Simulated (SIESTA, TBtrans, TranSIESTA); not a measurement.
# Transport through Nb chain with one bond drawn out by 2.0 Å, part 5 of 5

How does Nb chain with one bond drawn out by 2.0 Å carry current as the voltage rises? The current runs along the third cell vector; the first and last atoms are layers of the leads.

SIESTA 5.4.2, TranSIESTA 5.4.2 and TBtrans 5.4.2; PBEsol, numerical atomic orbitals (SZP), PseudoDojo norm-conserving files converted to PSML; Green functions with half-infinite leads (the session's first sound run).

So far, transmission at the Fermi level: step 4 (T(E) at 0 V, case first run) 0.846; step 6 (bias 0.2 V) 0.844; step 8 (bias 0.4 V) 0.840; step 10 (bias 0.6 V) 0.838; step 11 (bias 0.8 V) 0.838.

**13. Transmission and current under bias, bias 1 V**

This step: PBEsol, numerical atomic orbitals (SZP), PseudoDojo norm-conserving files converted to PSML; open system by non-equilibrium Green functions (TBtrans 5.4.2).

Input file TBT.fdf:

```
TS.Voltage 1.0 eV
%block TBT.k
  1 0 0 0.0
  0 1 0 0.0
  0 0 1 0.0
%endblock TBT.k
%block TBT.Contour.line
  from -2.0125 eV to 2.0125 eV
  delta 0.025 eV
  method mid-rule
%endblock TBT.Contour.line
TBT.T.Bulk true
TBT.DOS.Gf true
TBT.T.Eig 3
TBT.Elecs.Eta 0.0001 eV
TBT.DOS.A true
TBT.Current.Orb true
%include DEV.fdf
```

Launch:

```
$ OMP_NUM_THREADS=1 mpirun -n 4 tbtrans TBT.fdf > main.tbt1.out
```

Log:

```text
[set-up: chosen lines alone; mixer, timer, moment and ruler lines and repeats of a warning are left out throughout]
                           *  WELCOME TO TBtrans  *
reinit: Reading from file TBT.fdf
reinit: System Label: DEV
tbt: Number of transport k-points = 1
tbt: Electronic temperature (reference)             =  300.0000 K
tbt: Voltage                                        =    1.0000 Volts
tbt:           >> Electrodes <<
tbt: >> Left
tbt:   Chemical shift                               =    0.500000 eV
tbt:   Electronic temperature                       =  300.000000 K
[...]
tbt:   Chemical shift                               =   -0.500000 eV
tbt:   Electronic temperature                       =  300.000000 K
tbt:   Electrode self-energy imaginary Eta          =  0.1000E-03 eV
ts:              >> TBtrans contour <<
 Left principal cell is perfect!
 Right principal cell is perfect!
Region (4): [A]-device
  [ 5 -- 8 ]
  [ 1 -- 4 ]
  [ 5 -- 7 ]
  [ 9 -- 12 ]
  [ 6 -- 8 ]
Region (3): [TRI] device region
tbt: [memory] sum of electrode and sparse: 528.750 kB
tbt: Estimated file size of DEV.TBT.nc: 1.338 MB
[...]
Currents (ensure entire Fermi function window):
Left -> Right, V [V] / I [A]:  1.00000     V / 0.323101E-04 A
Left -> Right, V [V] / P [W]:  1.00000     V / -.156421E-04 W
```

Wall time 1.4 s (4 MPI ranks of Arm Neoverse V1, shared host); peak memory 0.2 GiB.

One spin; bias 1 V. Table of transmission by energy, zero at the mean Fermi level:

| energy (eV) | transmission |
| --- | --- |
| -2.000 | 0.0948 |
| -1.800 | 0.150 |
| -1.600 | 0.218 |
| -1.400 | 0.304 |
| -1.200 | 0.405 |
| -1.000 | 0.535 |
| -0.800 | 0.676 |
| -0.600 | 0.722 |
| -0.400 | 0.767 |
| -0.200 | 0.807 |
| 0.000 | 0.839 |
| 0.200 | 0.867 |
| 0.400 | 0.892 |
| 0.600 | 0.913 |
| 0.800 | 0.933 |
| 1.000 | 0.952 |
| 1.200 | 0.966 |
| 1.400 | 0.960 |
| 1.600 | 0.954 |
| 1.800 | 0.963 |
| 2.000 | 0.970 |

The current is 64.6 μA for both spins, so I/V is 0.834 G0. TBtrans prints one spin, half of that. By hand: Landauer's sum over the window from -0.5 to 0.5 eV: T at five even points is 0.745, 0.798, 0.839, 0.873, 0.903, Simpson's rule gives a mean of 0.834, and I ≈ 77.48 µS × 0.834 × 1 V = 64.6 μA, with sharp Fermi edges.

**14. The series together**

The series side by side:

```
bias (V)  current (A, both spins)
     0.2                  1.31e-5
     0.4                  2.60e-5
     0.6                  3.89e-5
     0.8                  5.18e-5
       1                  6.46e-5
```

The runs together. Transmission against energy, zero at the mean Fermi level:

| energy (eV) | 0.2 | 0.4 | 0.6 | 0.8 | 1 |
| --- | --- | --- | --- | --- | --- |
| -2.0000 | 0.0967 | 0.0965 | 0.0961 | 0.0955 | 0.0948 |
| -1.7500 | 0.154 | 0.154 | 0.161 | 0.164 | 0.165 |
| -1.5000 | 0.260 | 0.259 | 0.258 | 0.258 | 0.258 |
| -1.2500 | 0.441 | 0.434 | 0.391 | 0.383 | 0.378 |
| -1.0000 | 0.587 | 0.589 | 0.593 | 0.602 | 0.535 |
| -0.7500 | 0.698 | 0.695 | 0.691 | 0.687 | 0.687 |
| -0.5000 | 0.766 | 0.763 | 0.758 | 0.752 | 0.745 |
| -0.2500 | 0.806 | 0.805 | 0.803 | 0.801 | 0.798 |
| 0.0000 | 0.844 | 0.840 | 0.838 | 0.838 | 0.839 |
| 0.2500 | 0.866 | 0.868 | 0.869 | 0.871 | 0.873 |
| 0.5000 | 0.891 | 0.893 | 0.895 | 0.898 | 0.903 |
| 0.7500 | 0.919 | 0.920 | 0.922 | 0.924 | 0.928 |
| 1.0000 | 0.946 | 0.947 | 0.948 | 0.950 | 0.952 |
| 1.2500 | 0.972 | 0.972 | 0.972 | 0.971 | 0.969 |
| 1.4000 | 0.985 | 0.984 | 0.982 | 0.977 | 0.960 |
| 1.5000 | 0.992 | 0.990 | 0.984 | 0.967 | 0.949 |
| 1.5750 | 0.996 | 0.992 | 0.979 | 0.953 | 0.953 |
| 1.6500 | 0.998 | 0.988 | 0.957 | 0.957 | 0.957 |
| 1.7500 | 0.993 | 0.962 | 0.962 | 0.962 | 0.961 |
| 2.0000 | 0.973 | 0.972 | 0.972 | 0.971 | 0.970 |

**15. The I-V curve**

This step: PBEsol, numerical atomic orbitals (SZP), PseudoDojo norm-conserving files converted to PSML; open system by non-equilibrium Green functions (SIESTA post-processed).

The currents of all voltages are gathered, beside the estimate that a fixed zero-bias T(E) would give.

Current through one cell, both spins against bias:

```csv
bias (V),self-consistent (μA),from the zero-bias transmission (μA)
0.000,0,0
0.200,13.1,13.1
0.400,26.0,26.1
0.600,38.9,39.1
0.800,51.8,52.0
1.000,64.6,64.9
```

**16. Self-consistent junction, 0 V: circle = 16**

This step: PBEsol, numerical atomic orbitals (SZP), PseudoDojo norm-conserving files converted to PSML; open system by non-equilibrium Green functions (TranSIESTA 5.4.2).

Changed here: circle 16. The number of points on the complex contour sets how well the equilibrium density is summed.

Input file DEV.fdf:

```
SystemLabel DEV
NumberOfAtoms 12
NumberOfSpecies 1
%block ChemicalSpeciesLabel
  1 41 Nb
%endblock ChemicalSpeciesLabel
LatticeConstant 1.0 Ang
%block LatticeVectors
  9.000000 0.000000 0.000000
  0.000000 9.000000 0.000000
  0.000000 0.000000 30.200000
%endblock LatticeVectors
AtomicCoordinatesFormat Ang
%block AtomicCoordinatesAndAtomicSpecies
  4.500000 4.500000 1.175000 1
  4.500000 4.500000 3.525000 1
  4.500000 4.500000 5.875000 1
  4.500000 4.500000 8.225000 1
  4.500000 4.500000 10.575000 1
  4.500000 4.500000 12.925000 1
  4.500000 4.500000 17.275000 1
  4.500000 4.500000 19.625000 1
  4.500000 4.500000 21.975000 1
  4.500000 4.500000 24.325000 1
  4.500000 4.500000 26.675000 1
  4.500000 4.500000 29.025000 1
%endblock AtomicCoordinatesAndAtomicSpecies
XC.Functional GGA
XC.Authors PBEsol
PAO.BasisSize SZP
PAO.EnergyShift 0.01 Ry
PAO.SplitNorm 0.15
Mesh.Cutoff 300 Ry
ElectronicTemperature 300 K
Spin non-polarized
MaxSCFIterations 200
SCF.MustConverge true
SCF.DM.Tolerance 0.002
SCF.H.Tolerance 0.03 eV
TS.SCF.DM.Tolerance 0.0001
TS.SCF.H.Tolerance 2.205e-04 Ry
SCF.Mixer.Method Pulay
SCF.Mixer.Weight 0.1
SCF.Mixer.History 10
WriteMullikenPop 1
%block kgrid.MonkhorstPack
  1 0 0 0.0
  0 1 0 0.0
  0 0 5 0.0
%endblock kgrid.MonkhorstPack
%block TS.Elecs
  Left
  Right
%endblock TS.Elecs
%block TS.Elec.Left
  HS ELEC.TSHS
  DM-init bulk
  chemical-potential Left
  semi-inf-direction -A3
  electrode-position 1
  bulk true
  Eta 0.0001 eV
  Out-of-core true
  tbt.Out-of-core false
%endblock TS.Elec.Left
%block TS.Elec.Right
  HS ELEC.TSHS
  DM-init bulk
  chemical-potential Right
  semi-inf-direction +A3
  electrode-position end -1
  bulk true
  Eta 0.0001 eV
  Out-of-core true
  tbt.Out-of-core false
%endblock TS.Elec.Right
%block TS.ChemPots
  Left
  Right
%endblock TS.ChemPots
%block TS.ChemPot.Left
  mu V/2
  contour.eq
    begin
      C-Left
      T-Left
    end
%endblock TS.ChemPot.Left
%block TS.Contour.C-Left
  part circle
  from -80.0 eV + V/2 to -10 kT + V/2
  points 16
  method g-legendre
%endblock TS.Contour.C-Left
%block TS.Contour.T-Left
  part tail
  from prev to inf
  points 10
  method g-fermi
%endblock TS.Contour.T-Left
%block TS.ChemPot.Right
  mu -V/2
  contour.eq
    begin
      C-Right
      T-Right
    end
%endblock TS.ChemPot.Right
%block TS.Contour.C-Right
  part circle
  from -80.0 eV - V/2 to -10 kT - V/2
  points 16
  method g-legendre
%endblock TS.Contour.C-Right
%block TS.Contour.T-Right
  part tail
  from prev to inf
  points 10
  method g-fermi
%endblock TS.Contour.T-Right
TS.Elecs.Neglect.Principal true
TS.Contours.Eq.Pole 2.5 eV
%block TS.Contours.nEq
  neq
%endblock TS.Contours.nEq
%block TS.Contour.nEq.neq
  part line
  from -|V|/2 - 5 kT to |V|/2 + 5 kT
  delta 0.02 eV
  method mid-rule
%endblock TS.Contour.nEq.neq
SaveElectrostaticPotential true
DM.UseSaveDM true
SolutionMethod transiesta
TS.Voltage 0 eV
TS.SCF.dQ.Converge false
TS.Contours.nEq.Eta 0.005 eV
```

Launch:

```
$ OMP_NUM_THREADS=1 mpirun -n 4 siesta DEV.fdf > main.v0.scf0.out
```

Log:

```text
[...]
initatomlists: Number of atoms, orbitals, and projectors:     12   156   216
siesta: k-grid: Number of k-points = 3
ts: Voltage                                         =    0.0000 Volts
Attempting to read DM, EDM from TSDE file... Failed...
Attempting to read DM from file... Failed...
InitMesh: MESH = 96 x 96 x 320 = 2949120
[...]
iscf     Eharris(eV)        E_KS(eV)     FreeEng(eV)     dDmax    Ef(eV) dHmax(eV)
[...]
ts-scf:   13   -25910.139334   -25910.213755   -25910.213755  0.000791 -3.674675  0.001251
[...]
ts-q:    51.104    51.131     0.893    51.131     0.893  0.206E-01
ts-scf:   16   -25910.220689   -25910.219009   -25910.219009  0.000017 -3.674675  0.000603
[...]
SCF Convergence by DM+H criterion
max |DM_out - DM_in|         :     0.0000172997
max |H_out - H_in|      (eV) :     0.0006033179
     Q(TS) - Q(dev)          :     0.0205856932
SCF cycle converged after 16 iterations
Total charge                  [Q]  :    156.02059
Excess charge                [dQ]  :  2.05857E-02
siesta:         Total =  -20254.103782
siesta:         Fermi =      -3.674675
dhscf: Vacuum level (max, mean) =   -0.035699   -0.090676 eV
Job completed
```

Elapsed: 34 s, on 4 MPI ranks; peak memory 1.1 GiB.

This step gave:

- excess charge of the open region: 0.0206 e

The open region is not held to a fixed charge; it ends 0.021 electron over neutrality, which is small. The largest force on an atom between the electrode layers and over 3 Å from them is 2.2 eV/Å, so this geometry lies well off its minimum at this level.

**17. T(E) at 0 V: circle = 16**

This step: PBEsol, numerical atomic orbitals (SZP), PseudoDojo norm-conserving files converted to PSML; open system by non-equilibrium Green functions (TBtrans 5.4.2).

Edit TBT.fdf of step 13 so:

```diff
@@ -1,2 +1,2 @@
-TS.Voltage 1.0 eV
+TS.Voltage 0 eV
 %block TBT.k
```

Launch:

```
$ OMP_NUM_THREADS=1 mpirun -n 4 tbtrans TBT.fdf > main.v0.tbt0.out
```

Log:

```text
[set-up: chosen lines alone; mixer, timer, moment and ruler lines and repeats of a warning are left out throughout]
                           *  WELCOME TO TBtrans  *
reinit: Reading from file TBT.fdf
reinit: System Label: DEV
tbt: Number of transport k-points = 1
tbt: Electronic temperature (reference)             =  300.0000 K
tbt: No applied bias
tbt:           >> Electrodes <<
tbt: >> Left
tbt:   Chemical shift                               =    0.000000 eV
tbt:   Electronic temperature                       =  300.000000 K
[...]
tbt:   Chemical shift                               =    0.000000 eV
tbt:   Electronic temperature                       =  300.000000 K
tbt:   Electrode self-energy imaginary Eta          =  0.1000E-03 eV
ts:              >> TBtrans contour <<
 Left principal cell is perfect!
 Right principal cell is perfect!
Region (4): [A]-device
  [ 5 -- 8 ]
  [ 1 -- 4 ]
  [ 5 -- 7 ]
  [ 9 -- 12 ]
  [ 6 -- 8 ]
Region (3): [TRI] device region
tbt: [memory] sum of electrode and sparse: 528.750 kB
tbt: Estimated file size of DEV.TBT.nc: 1.338 MB
[...]
Currents (ensure entire Fermi function window):
Left -> Right, V [V] / I [A]:  0.00000     V /  0.00000     A
Left -> Right, V [V] / P [W]:  0.00000     V /  0.00000     W
```

The job ended after 1.4 s (4 MPI ranks; peak memory 0.21 GiB).

This step gave:

* transmission at the Fermi level: 0.8455
* thermopower: -0.9280 μV/K

One spin. Transmission against energy, zero at the Fermi level:

```
energy (eV)  transmission
     -2.000        0.0968
     -1.900         0.117
     -1.800         0.140
     -1.700         0.168
     -1.600         0.202
     -1.500         0.247
     -1.400         0.343
     -1.300         0.409
     -1.200         0.471
     -1.100         0.531
     -1.000         0.587
     -0.900         0.638
     -0.800         0.681
     -0.700         0.716
     -0.600         0.745
     -0.500         0.767
     -0.400         0.785
     -0.300         0.800
     -0.200         0.816
     -0.100         0.832
      0.000         0.846
      0.100         0.854
      0.200         0.862
      0.300         0.870
      0.400         0.880
      0.500         0.891
      0.600         0.902
      0.700         0.913
      0.800         0.924
      0.900         0.935
      1.000         0.946
      1.100         0.957
      1.200         0.967
      1.300         0.977
      1.400         0.986
      1.500         0.993
      1.600         0.999
      1.700          1.00
      1.800         0.996
      1.900         0.977
      2.000         0.973
```

The conductance is 0.845 G0, within 0.5 % of that of the case first run. The largest eigenchannels at the Fermi level pass 0.80, 0.014 and 0.014.

**18. Current against voltage**

This step: PBEsol, numerical atomic orbitals (SZP), PseudoDojo norm-conserving files converted to PSML; open system by non-equilibrium Green functions (SIESTA post-processed).

The run finished with changed settings (circle = 16); it serves as a test.

**19. Results**

| Property | Result |
| --- | --- |
| conductance, first run | 0.845 G₀ |
| conductance, circle 16, no harm here | 0.845 G₀ |
| current at 1 V, first run | 64.6 μA |

What this shows: The junction conducts 0.845 G0 at zero bias and carries 64.6 μA at 1 V. In the case first run the junction passes 14 % of what the lead's channels allow. At 1 V the self-consistent current is 1.00 times what the zero-bias transmission gives. The geometry stands as built, unrelaxed; at zero bias the first case bears forces up to 2.2 eV/Å on atoms away from the electrode layers. No spin polarisation was allowed, although thin structures of Nb can carry moments. The leads are evenly spaced chains of single atoms, an idealisation: real ones can dimerise or buckle, and some carry moments. Of the session's 22 records, 6 are not shown: repeated electrode runs and relaxations, cycles of the same form as earlier ones, some side tests of settings, or summaries that rest on unsound runs.

[Logs are printed without paths, hosts, clocks, repeated set-up lines and the standing remarks that a program may print on its own settings, such as how far it seeks lower states.]

[Hosts, paths, dates, database ids (printed as entryN), source tags and the programs' standing remarks are cut or masked in the printed files.]

[The hand estimate by Mott's formula is printed only where it lies within 25 % of the full integral.]
